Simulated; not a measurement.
# CuCl (model cell, started as CsCl type): from the cell to its phonons

Wanted: phonon frequencies of CuCl (model cell, started as CsCl type) and what follows from them.

Calculated with an electronic-structure code; DFT PBEsol, scalar-relativistic, plane waves, PAW; PAW set soft_1.

Report form: the programs' logs are mostly left out.

The structure was built from a prototype and need not be the compound's stable phase.

## (1) The starting structure

Symmetry: Pm-3m, No. 221, cubic system. Conventional cell: a = 3.098 Å, b = 3.098 Å, c = 3.098 Å, α = 90.00°, β = 90.00°, γ = 90.00°. Cu has 8 Cl at 2.68 Å nearest. Cl has 8 Cu at 2.68 Å nearest. Farther neighbours and most contacts between anions are not listed.

## (2) Bringing the structure to rest

The cell and atoms are relaxed, since residual forces and stress would shift the frequencies.

File input.yaml:

```yaml
crystal:
  lattice:
    - [3.09829, 0.0, 0.0]
    - [0.0, 3.09829, 0.0]
    - [0.0, 0.0, 3.09829]
  atoms:
    - { symbol: Cu, position: [0.0, 0.0, 0.0] }
    - { symbol: Cl, position: [0.5, 0.5, 0.5] }
kpoints:
  mp_grid: { grid: [14, 14, 14] }
hamiltonian:
  xc: pbesol
  pseudopotentials: { kind: paw, paw: { folder: soft_1 }, xc_functional: pbe }
scf:
  occupations: { method: gaussian, width: 0.1 }
output:
  forces: true
  stress: true
  eigenvalues: true
  write_density: true
  write_potential: true
  elf: true
  volumetric_format: npy
relax:
  adjacent_minimum: "off"
  f_tol: 0.005
  max_steps: 80
  cell: { stress_tol: 0.05 }
```

Command:

```
dft run input.yaml --threads 4 --pin off --max-ram 10240MiB --backend cpu --events-out ev --progress --plain --runs-dir out
```

It took 5 s on 4 threads of Arm Neoverse V1, shared host; peak memory 0.37 GiB; 18 s of CPU time.

The steps of the relaxation:

```csv
step,energy less that of the first step (eV),largest force component (eV/Å),pressure (GPa),volume (Å³)
1,0.0000,0.0000,1.32,29.74
2,-0.0015,0.0000,0.33,30.11
3,-0.0016,0.0000,0.01,30.23
4*,-0.0020,0.0000,0.01,30.23
```

Relaxation steps marked * repeat the geometry before them on a plane-wave basis chosen anew for their cell, so energy and pressure can jump there.

The run keeps the 48 symmetry operations that it works with, so distortions that break them were not tested.

```csv
"conventional cell, symmetrised",before,after,change
a (Å),3.098,3.115,+0.5 %
b (Å),3.098,3.115,+0.5 %
c (Å),3.098,3.115,+0.5 %
volume (Å³/atom),14.87,15.12,+1.7 %
```

Final coordinates:

```cif
data_structure
_symmetry_space_group_name_H-M 'P 1'
_symmetry_Int_Tables_number 1
_cell_length_a 3.1153
_cell_length_b 3.1153
_cell_length_c 3.1153
_cell_angle_alpha 90.000
_cell_angle_beta 90.000
_cell_angle_gamma 90.000
_cell_volume 30.23
loop_
_atom_site_label
_atom_site_type_symbol
_atom_site_fract_x
_atom_site_fract_y
_atom_site_fract_z
_atom_site_occupancy
Cu1 Cu 0.00000 0.00000 0.00000 1
Cl2 Cl 0.50000 0.50000 0.50000 1
```

Numbers from this step:

* pressure: 0.006116 GPa
* volume per atom: 15.12 Å³
* gap on the k-mesh: 0 eV

Electrostatic potential energy in the ac plane at fractional y = 0.500, with atoms of Cl within 0.2 Å of it. With pseudopotentials it is smooth inside the atoms' cores, unlike the true potential.

Ten even steps from '0' (-32 eV) to '9' (14 eV):
```
9999999999999999
9999999999999999
9999999888999999
9999986545689999
9999852111258999
9999620000026999
9998510000015899
9998410000014899
9998510000015899
9999620000026999
9999852111258999
9999986545689999
9999999888999999
9999999999999999
9999999999999999
9999999999999999
```
Columns run along a (3.1 Å; values clipped at the 3rd and 97th percentile), rows up along c (3.1 Å). Atoms in or near the plane, at fractional coordinates: Cl at (0.50, 0.50).

ELF in the ac plane at fractional y = 0.500, with atoms of Cl within 0.2 Å of it. It is the smooth field of the valence electrons, not physical close to the nuclei.

Ten even steps from '0' (0.06) to '9' (0.86):
```
0000000010000000
0001234555432100
0012578898875210
0025799999997520
0037999999999730
0048999878999840
0058998424899850
0159997202799951
0058998424899850
0048999878999840
0037999999999730
0025799999997520
0012578898875210
0001234555432100
0000000010000000
0000000000000000
```
Columns run along a (3.1 Å), rows up along c (3.1 Å). Atoms in or near the plane, at fractional coordinates: Cl at (0.50, 0.50).

Valence density in the ac plane at fractional y = 0.500, with atoms of Cl within 0.2 Å of it. It is the smooth field of the valence electrons, not physical close to the nuclei.

Ten even steps from '0' (0.1 e/Å³) to '9' (1.7 e/Å³):
```
0000000000000000
0000001111100000
0000112232211000
0001134565431100
0001357999753100
0012479999974210
0012599646995210
0013699414996310
0012599646995210
0012479999974210
0001357999753100
0001134565431100
0000112232211000
0000001111100000
0000000000000000
0000000000000000
```
Columns run along a (3.1 Å), rows up along c (3.1 Å). Atoms in or near the plane, at fractional coordinates: Cl at (0.50, 0.50).

In this step the volume went from 14.87 to 15.12 Å³/atom.

## (3) Relaxing to small forces for the phonons

Phonons need a cell at rest on their own settings, so the relaxation is repeated with tight tolerances on forces and stress on the k mesh and occupations of the first response run.

File input.yaml:

```yaml
crystal:
  lattice:
    - [3.115290067, 0.0, 0.0]
    - [0.0, 3.115290067, 0.0]
    - [0.0, 0.0, 3.115290067]
  atoms:
    - { symbol: Cu, position: [0.0, 0.0, 0.0] }
    - { symbol: Cl, position: [0.5, 0.5, 0.5] }
kpoints:
  mp_grid: { grid: [16, 16, 16] }
hamiltonian:
  xc: pbesol
  pseudopotentials: { kind: paw, paw: { folder: soft_1 }, xc_functional: pbe }
scf:
  occupations: { method: methfessel_paxton, width: 0.2 }
output:
  forces: true
  stress: true
  eigenvalues: true
relax:
  adjacent_minimum: "off"
  f_tol: 0.001
  max_steps: 60
  cell: { stress_tol: 0.01 }
```

Run time: 5.8 s. Hardware: 4 threads; peak memory 0.38 GiB; 21 s of CPU time.

Little changed from the start: no atom moved by 0.005 Å and no cell edge by 0.1 %.

Numbers from this step:

| Item | Value |
| --- | --- |
| pressure | 5.53e-4 GPa |
| volume per atom | 15.11 Å³ |

The forces vanish by symmetry and the pressure is 0.001 GPa, within the tolerances set. The cell now holds 15.11 Å³/atom.

## (4) Zone-centre response

The zone centre comes first: it holds the modes that light can see, as far as symmetry allows. No field response is asked, since the mesh shows no gap.

input.yaml, the sections that differ from step 3:

```yaml
crystal:
  lattice:
    - [3.1145249503, 0.0, 0.0]
    - [0.0, 3.1145249503, 0.0]
    - [0.0, 0.0, 3.1145249503]
  atoms:
    - { symbol: Cu, position: [0.0, 0.0, 0.0] }
    - { symbol: Cl, position: [0.5, 0.5, 0.5] }
output:
  eigenvalues: true
phonons:
  method: dfpt
# kpoints, hamiltonian, scf: as in step 3
# relax: removed
```

Wall time 16 s (4 threads); peak memory 0.85 GiB; 59 s of CPU time.

This step gave:

- sum-rule residual before enforcement: 3.48e-5 eV/Å²
- point group: m-3m
- highest optical mode at the zone centre (no LO-TO term): -82.45 cm⁻¹
- lowest optical zone-centre mode: -82.45 cm⁻¹

Patterns of degenerate modes are one choice out of their space. Modes at Γ, with each element's share of the kinetic energy (negative means imaginary):

```csv
mode,frequency (cm⁻¹),symmetry,Cu %,Cl %
1,-82.5,T1u,36,64
2,-82.5,T1u,36,64
3,-82.5,T1u,36,64
4,0.0,acoustic,64,36
5,0.0,acoustic,64,36
6,0.0,acoustic,64,36
```

Displacements in mode 2 (-82.5 cm⁻¹), the largest set to 1:
```
Cu1  0.00  0.00 -0.56
Cl2  0.00  0.00  1.00
```

Before it was imposed, the acoustic sum rule was missed by 3.5e-5 eV/Å². Small misses are needed for a sound result but don't prove that mesh and cutoff are converged. The lowest optical mode is imaginary, 82.5i cm⁻¹, so the energy falls along it.

## (5) Response at finite wavevector

Stability and thermal properties need the whole zone. Linear response on a 4×4×4 q mesh gives force constants as far as a supercell of that size would.

input.yaml: that of step 4 with these lines changed.

```diff
@@ -19 +19,8 @@
   method: dfpt
+  qmesh: [4, 4, 4]
+  temperatures: { t_max: 1000, t_step: 50 }
+  qpath:
+    path:
+      - [[0.0, 0.0, 0.0], [0.0, 0.5, 0.0], [0.5, 0.5, 0.0], [0.0, 0.0, 0.0], [0.5, 0.5, 0.5], [0.0, 0.5, 0.0]]
+      - [[0.5, 0.5, 0.5], [0.5, 0.5, 0.0]]
+    npoints: 10
```

Elapsed: 7.9 min, on 4 threads; peak memory 2.8 GiB; 31 min of CPU time.

This step gave:

| Item | Value |
| --- | --- |
| sum-rule residual before enforcement | 2.31e-5 eV/Å² |
| lowest frequency on the path | -209.3 cm⁻¹ |
| highest frequency on the path or at a solved wavevector | 269.6 cm⁻¹ |
| lowest mode on the q mesh (acoustic modes at Γ apart) | -209.3 cm⁻¹ |

Frequencies (cm⁻¹) solved at each irreducible wavevector; negative means imaginary. Frequencies by wavevector, by row:

```csv
q in reciprocal lattice units,star,mode 1,mode 2,mode 3,mode 4,mode 5,mode 6
0 0 0,1,-82.5,-82.5,-82.5,0,0,0
0 0 0.25,6,-124.5,-124.5,-42.8,-42.8,67.4,201.9
0 0 -0.5,3,-167.8,-167.8,-43.8,-43.8,74.8,269.6
0 0.25 0.25,12,-156.7,-55.2,-52,45,172.3,187.7
0 0.25 -0.5,12,-188.5,-59.6,-51.5,13.7,148.2,257.2
0 -0.5 -0.5,3,-209.3,-69.9,-59.6,-59.6,240.7,240.7
0.25 0.25 0.25,8,-51.2,-51.2,-25,140.7,140.7,172.1
0.25 0.25 -0.5,12,-62.8,-46.3,-42,88.3,125.2,242.5
0.25 -0.5 -0.5,6,-60.1,-56.9,-56.9,-10.4,220.4,220.4
-0.5 -0.5 -0.5,1,-52.6,-52.6,-52.6,190.4,190.4,190.4
```

Interpolated from a 4×4×4 q mesh. The phonon branches at the labelled points (cm⁻¹):

```csv
point,branch 1,branch 2,branch 3,branch 4,branch 5,branch 6
Γ,-82,-82,-82,0,0,0
halfway,-124,-124,-43,-43,67,202
X,-168,-168,-44,-44,75,270
halfway,-188,-60,-52,14,148,257
M,-209,-70,-60,-60,241,241
halfway,-157,-55,-52,45,172,188
Γ,-82,-82,-82,0,0,0
halfway,-51,-51,-25,141,141,172
R,-53,-53,-53,190,190,190
halfway,-63,-46,-42,88,125,242
X,-168,-168,-44,-44,75,270
jump to R,-53,-53,-53,190,190,190
halfway,-60,-57,-57,-10,220,220
M,-209,-70,-60,-60,241,241
```

The phonon density of states has structure finer than the step of the table below, so its rows give means over 20 cm⁻¹, whole bins alone (the curve runs from -208 to 272 cm⁻¹). Peaks (cm⁻¹: height): -52.5: 0.119, 237.5: 0.0204.

Tetrahedra on a 20×20×20 mesh, mean over bins of 5 cm-1. Interpolated from a 4×4×4 q mesh. Phonon density of states against wavenumber; means over each step:

```csv
wavenumber (cm⁻¹),phonon density of states (1/cm⁻¹/cell)
-180,0.00573
-160,0.00875
-140,0.00807
-120,0.00715
-100,0.00690
-80,0.00883
-60,0.0748
-40,0.0394
-20,0.00800
0,0.00605
20,0.00693
40,0.00918
60,0.00965
80,0.00720
100,0.00507
120,0.00554
140,0.00643
160,0.00787
180,0.00994
200,0.0136
220,0.0167
240,0.0176
260,0.00797
```

The partial phonon density of states has structure finer than the step of the table below, so its rows give means over 10 cm⁻¹, whole bins alone (the curve runs from -219 to 287 cm⁻¹). Peaks (cm⁻¹: height): Cl -161.5: 0.00888, 105.7: 0.00695, 166.1: 0.0109, 232.9: 0.0197; Cu -53.3: 0.108.

Phonopy on the run's constants, 19x19x19 mesh, Gaussian sigma 3.6 cm-1. Interpolated from a 4×4×4 q mesh. Table of partial phonon density of states by wavenumber; means over each step; values in 1/cm⁻¹/cell:

```csv
wavenumber (cm⁻¹),Cl,Cu
-210,7.5e-4,0
-200,0.00298,0
-190,0.00421,0
-180,0.00617,4.0e-6
-170,0.00793,1.1e-5
-160,0.00883,2.5e-5
-150,0.00835,4.1e-5
-140,0.00808,6.3e-5
-130,0.00813,1.1e-4
-120,0.00691,1.7e-4
-110,0.00580,2.3e-4
-100,0.00627,3.9e-4
-90,0.00463,5.6e-4
-80,0.00492,0.00126
-70,0.00428,0.0162
-60,0.00347,0.0808
-50,0.00208,0.0938
-40,0.00190,0.0346
-30,0.00162,0.0105
-20,0.00116,0.00545
-10,6.0e-4,0.00419
0,1.4e-4,8.6e-4
10,8.1e-4,0.00215
20,0.00105,0.00505
30,0.00167,0.00767
40,0.00190,0.0101
50,0.00166,0.00726
60,0.00301,0.00836
70,0.00312,0.00772
80,0.00332,0.00154
90,0.00416,2.4e-4
100,0.00582,1.8e-4
110,0.00514,1.3e-4
120,0.00529,7.8e-5
130,0.00610,4.4e-5
140,0.00617,2.4e-5
150,0.00599,2.1e-5
160,0.00903,3.5e-5
170,0.00958,2.2e-5
180,0.00830,1.0e-5
190,0.0119,1.5e-5
200,0.0147,2.0e-5
210,0.0141,1.7e-5
220,0.0166,1.6e-5
230,0.0186,2.7e-5
240,0.0180,2.3e-5
250,0.0135,1.9e-5
260,0.00860,8.2e-6
270,0.00245,0
280,5.4e-5,0
```

Second derivatives of the energy by pair, one row for each kind of neighbour of each atom listed. Each entry sums the pair over the periodic images of the supercell that the q mesh stands for, and in a polar crystal it holds the long-range dipole part too. Force constants by pair, by row:

```csv
atom,neighbour,distance (Å),third of the trace (eV/Å²),along the pair's line (eV/Å²)
Cu1,itself,0,-0.4328,–
Cu1,Cl,2.697,0.0088,0.0129
Cu1,Cu,3.115,0.0874,-0.0867
Cu1,Cu,4.405,-0.0021,-0.085
Cu1,Cl,5.165,0.0156,0.0842
Cu1,Cu,5.395,-0.0482,-0.1513
Cu1,Cu,6.229,0.0026,-0.0646
Cu1,Cl,6.788,0.0037,0.0122
Cu1,Cu,6.964,-0.0019,-0.0221
Cl2,itself,0,2.481,–
Cl2,Cu,2.697,0.0088,0.0129
Cl2,Cl,3.115,-0.4691,-2.694
Cl2,Cl,4.405,0.0085,-0.0876
Cl2,Cu,5.165,0.0156,0.0842
Cl2,Cl,5.395,0.0302,0.0501
Cl2,Cl,6.229,-0.1745,-0.3878
Cl2,Cu,6.788,0.0037,0.0122
Cl2,Cl,6.964,-0.0067,-0.0179
```

Symmetry leaves 10 wavevectors to solve. The lowest mode among them, the acoustic zeros apart, lies at q = (0, -0.5, -0.5) and is imaginary, 209.3i cm⁻¹, so the energy falls along it.

## (6) Another isotope, element Cl, natural mass 35.45 amu

An isotope changes the mass and not the force constants, so no new electronic calculation is needed; the shifts show which modes move this element.

The same force constants with the mass of Cl changed from 35.450 to 36.966 u (phonopy, no LO-TO term). Both lists are sorted by frequency; levels can cross, so a row need not hold one and the same mode. Modes under 3 cm⁻¹ are left out. Isotope shifts, by row:

```csv
q,rank,natural mass (cm⁻¹),changed mass (cm⁻¹)
0 0 0,1,-82.45,-81.36
0 0 0,2,-82.45,-81.36
0 0 0,3,-82.45,-81.36
0 0 0.25,1,-124.5,-122
0 0 0.25,2,-124.5,-122
0 0 0.25,3,-42.81,-42.78
0 0 0.25,4,-42.81,-42.78
0 0 0.25,5,67.37,67.36
0 0 0.25,6,201.9,197.8
0 0 -0.5,1,-167.8,-164.3
0 0 -0.5,2,-167.8,-164.3
0 0 -0.5,3,-43.79,-43.79
0 0 -0.5,4,-43.79,-43.79
0 0 -0.5,5,74.79,74.79
0 0 -0.5,6,269.6,264
0 0.25 0.25,1,-156.7,-153.5
0 0.25 0.25,2,-55.25,-55.25
0 0.25 0.25,3,-52.02,-52.01
0 0.25 0.25,4,44.96,44.95
0 0.25 0.25,5,172.3,168.7
0 0.25 0.25,6,187.7,183.8
```

A mode of this element alone would shift by -2.07 %.

## (7) Another isotope, element Cu, natural mass 63.546 amu

The same for Cu, from 63.55 to 64.93 u.

A mode of this element alone would shift by -1.07 %.

## (8) Summary of results

* space group after relaxation (within 0.01 Å): Pm-3m
* volume per atom: 15.1 Å³
* electronic character: no gap on this mesh
* highest optical mode at the zone centre (no LO-TO term): -82.5 cm⁻¹
* lowest optical zone-centre mode: -82.5 cm⁻¹
* lowest mode on the q mesh (acoustic modes at Γ apart): -209 cm⁻¹
* highest frequency on the path or at a solved wavevector: 270 cm⁻¹
* imaginary modes on the 4×4×4 q mesh: yes

What this shows: Modes are clearly imaginary (beyond 10i cm⁻¹) at 10 of the 10 irreducible wavevectors, most at q = (0, -0.5, -0.5) (209.3i cm⁻¹), so this structure is not a minimum of the energy. The optical modes at Γ form one degenerate level at -82 cm⁻¹ (negative means imaginary). With no gap, or one that is small against the smearing, the frequencies hang on the k mesh and the smearing, most of all near Kohn anomalies. A semilocal functional can close a gap that the real compound would have, so the metallic treatment may be an artefact of the level. The PAW files were made for PBE and serve the other functionals too. A phonon run warned that its eigensolver left some bands unconverged in a pass. The starting cell was built on a prototype and not taken from a measurement, so the phase need not exist. These are harmonic frequencies at zero temperature: anharmonic shifts, linewidths and thermal expansion are left out.

[Logs are printed without paths, hosts, clocks, repeated set-up lines and the standing remarks that a program may print on its own settings, such as how far it seeks lower states.]

[Hosts, paths, dates, database ids (printed as entryN), source tags and the programs' standing remarks are cut or masked in the printed files.]
